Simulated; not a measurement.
# CaTiO3 (model cell, started as cubic perovskite with Ti in the octahedra): a soft mode frozen in, part 2 of 2

Aim: this structure of CaTiO3 (model cell, started as cubic perovskite with Ti in the octahedra) is to be tested for unstable modes, and one is followed downhill.

DFT PBEsol, scalar-relativistic, plane waves, PAW; PAW set soft_1.

So far. Step 5 (Energy along the mode, all amplitudes (two of the runs …): The lowest of the steps tried is at 0.45 Å, 49.8 meV/atom below the parent; the bottom of the well need not coincide with a step. Step 7 (The new phase in its own primitive cell): The largest force component left is 0.27 meV/Å and the pressure is 0.000 GPa, within the tolerances set. The cell now holds 11.07 Å³/atom. The relaxed cell has a, b, c = 5.404, 7.570, 5.411 Å (conventional setting).

## 8. Modes of the new phase (continued)

Without the LO-TO term. Patterns of degenerate modes are one choice out of their space. Modes at Γ, with each element's share of the kinetic energy (negative means imaginary):

```
mode  frequency (cm⁻¹)  symmetry  Ca %  Ti %  O %
   1             -46.7       B2u     1    46   52
   2               0.0  acoustic    29    35   35
   3               0.0  acoustic    29    35   35
   4               0.0  acoustic    29    35   35
   5              15.8       B3u    20    12   68
   6              92.3       B2g    28     0   72
   7             100.7       B1g     0     0  100
   8             119.0       B1u     1    59   40
   9             167.1       B3u    29    48   24
  10             192.9       B2g    70     0   30
  11             197.0       B2u    68    22   10
  12             198.5       B3g   100     0    0
  13             222.3        Ag    86     0   14
  14             243.4       B3u    21     5   74
  15             243.7       B1u    65    10   25
  16             260.6        Au     0     1   99
  17             298.7        Ag    14     0   86
  18             341.3       B1u     4     4   91
  19             422.1        Au     0    99    1
  20             423.9       B2g     2     0   98
  21             426.4       B1u     0    92    8
  22             436.1       B2u     1    96    3
  23             446.4       B3g     0     0  100
  24             464.9        Ag     0     0  100
  25             506.3       B1g     0     0  100
  26             507.8       B3g     0     0  100
  27             509.4       B2u     0     0  100
  28             512.8       B3u     0     0  100
  29             557.0       B1u     0     0  100
  30             816.7       B3g     0     0  100
```

Displacements in mode 1 (-46.7 cm⁻¹), the largest set to 1:
```
Ca1  0.00  0.16  0.00
Ca2  0.00  0.16  0.00
Ti3  0.00  0.84  0.37
Ti4  0.00  0.84 -0.37
O5   0.00 -1.00  0.00
O6   0.00 -1.00  0.00
O7   0.00 -0.96  0.00
O8   0.00 -0.96  0.00
O9   0.00 -0.96  0.00
O10  0.00 -0.96  0.00
```

Displacements in mode 12 (198.5 cm⁻¹), the largest set to 1:
```
Ca1  0.00  1.00  0.00
Ca2  0.00 -1.00  0.00
Ti3  0.00  0.00  0.00
Ti4  0.00  0.00  0.00
O5   0.00  0.01  0.00
O6   0.00 -0.01  0.00
O7   0.05  0.00 -0.05
O8  -0.05  0.00  0.05
O9   0.05  0.00  0.05
O10 -0.05  0.00 -0.05
```

Optical modes at the zone centre, without and with the macroscopic field of the longitudinal modes; each column is sorted by frequency, so a row need not hold one and the same mode. Modes with and without the field, by row:

| rank among optical modes | no field (cm⁻¹) | q along (1, 0, 0) (cm⁻¹) | q along (0, 1, 0) (cm⁻¹) | q along (0, 0, 1) (cm⁻¹) |
| --- | --- | --- | --- | --- |
| 1 | -46.7 | -46.7 | 15.8 | -46.7 |
| 2 | 15.8 | 92.3 | 92.3 | 15.8 |
| 3 | 92.3 | 100.7 | 100.7 | 92.3 |
| 4 | 100.7 | 119 | 119 | 100.7 |
| 5 | 119 | 146.1 | 167.1 | 167.1 |
| 6 | 167.1 | 192.9 | 192.9 | 192.9 |
| 7 | 192.9 | 197 | 194.9 | 197 |
| 8 | 197 | 198.5 | 198.5 | 198.5 |
| 9 | 198.5 | 222.3 | 222.3 | 222.3 |
| 10 | 222.3 | 241.6 | 243.4 | 230.5 |
| 11 | 243.4 | 243.7 | 243.7 | 243.4 |
| 12 | 243.7 | 260.6 | 260.6 | 260.6 |
| 13 | 260.6 | 298.7 | 298.7 | 298.7 |
| 14 | 298.7 | 341.3 | 341.3 | 336.9 |
| 15 | 341.3 | 422.1 | 406.4 | 408.5 |
| 16 | 422.1 | 423.9 | 422.1 | 422.1 |
| 17 | 423.9 | 426.4 | 423.9 | 423.9 |
| 18 | 426.4 | 435.6 | 426.4 | 436.1 |
| 19 | 436.1 | 436.1 | 446.4 | 446.4 |
| 20 | 446.4 | 446.4 | 464.9 | 464.9 |
| 21 | 464.9 | 464.9 | 466.1 | 498.5 |
| 22 | 506.3 | 506.3 | 506.3 | 506.3 |
| 23 | 507.8 | 507.8 | 507.8 | 507.8 |
| 24 | 509.4 | 509.4 | 512.8 | 509.4 |
| 25 | 512.8 | 557 | 557 | 512.8 |
| 26 | 557 | 768.3 | 755.6 | 782.9 |
| 27 | 816.7 | 816.7 | 816.7 | 816.7 |

Born charge (rows field, columns displacement) (e), principal values of the symmetric part by kind of site:

| atom | atoms with these values | low | middle | high | mean |
| --- | --- | --- | --- | --- | --- |
| Ca1 | 2 | 2.38 | 2.47 | 2.55 | 2.47 |
| Ti3 | 2 | 6.92 | 6.95 | 7.22 | 7.03 |
| O5 | 2 | -5.53 | -2.16 | -1.82 | -3.17 |
| O7 | 4 | -5.53 | -1.99 | -1.97 | -3.16 |

In full for Ca1:

```
2.47 0.00 0.00
0.00 2.38 0.00
0.00 0.00 2.55
```

High-frequency dielectric tensor:

```
6.27 0.00 0.00
0.00 6.33 0.00
0.00 0.00 6.26
```

Transverse modes; imaginary modes are left out. Infrared lines, with heights relative to the strongest:

```
position (cm⁻¹)  relative intensity
             16                  89
             92                 0.0
            101                 0.0
            119                 100
            167                  25
            193                 0.0
            197                 2.0
            198                 0.0
            222                 0.0
            243                 1.7
            244                  13
            261                 0.0
            299                 0.0
            341                 2.4
            422                 0.0
            424                 0.0
            426                 6.1
            436                 5.5
            446                 0.0
            465                 0.0
            506                 0.0
            508                 0.0
            509                  19
            513                  26
            557                  20
            817                 0.0
```

Before it was imposed, the acoustic sum rule was missed by 5.1e-5 eV/Å² and the charge sum rule by 0.0032 e. Small misses are needed for a sound result but don't prove that mesh and cutoff are converged. The lowest optical mode is imaginary, 46.7i cm⁻¹, so the energy falls along it.

## 9. What came out

```yaml
unstable_mode_of_the_parent: q = (-0.5, -0.5, -0.5), 208i cm⁻¹
depth_at_the_lowest_point_sampled: 49.8 meV/atom
largest_atomic_shift_at_that_point: 0.45 Å
space_group_reached_within_0p01_a: Imma
energy_gained_over_the_parent_first_relaxation_on_the_mesh_of_the_frozen_mode: 58.5 meV/atom
volume_per_atom_phase_reached: 11.1 Å³
gap_on_the_k_mesh_phase_reached: 2.26 eV
lowest_optical_zone_centre_mode_phase_reached: -46.7 cm⁻¹
highest_optical_mode_at_the_zone_centre_no_lo_to_term_phase_reached: 817 cm⁻¹
```

In words: Along this mode the structure falls into Imma, 58.5 meV/atom below the parent. At the parent's cell the well is 49.80 meV/atom deep on the steps tried, with its lowest point at a shift of 0.45 Å. Relaxing atoms and cell changes the gain by +8.67 meV/atom against the lowest step (energies at zero smearing). The new phase still has an imaginary mode at the zone centre of its cell, so it is a saddle point on the way to a lower structure. Of the 4 patterns followed to their end from this parent, this one reaches the lowest energy. Each path keeps the symmetry of its pattern, so a lower phase may lie along a pattern not tried. The PAW files were made for PBE and serve the other functionals too. The starting cell was built on a prototype and not taken from a measurement, so the phase need not exist.

Wall times in the study that this comes from, which may hold more runs than are used here (PBEsol, CaTiO3, k-mesh 8×8×8, cutoff 420 eV), all on 8 threads of Intel Xeon at 2.70GHz, shared host:

| run | atoms | q-mesh | runs | wall time |
| --- | --- | --- | --- | --- |
| DFPT phonons | 5 | 4×4×4 | 1 | 6.2 min |
| SCF | 10 | – | 2 | 2.5 to 6.5 s each |
| cell relaxation | 10 | – | 2 | 15 to 58 s each |
| DFPT phonons | 10 | – | 1 | 8.6 min |

[Logs are printed without paths, hosts, clocks, repeated set-up lines and the standing remarks that a program may print on its own settings, such as how far it seeks lower states.]

[Hosts, paths, dates, database ids (printed as entryN), source tags and the programs' standing remarks are cut or masked in the printed files.]
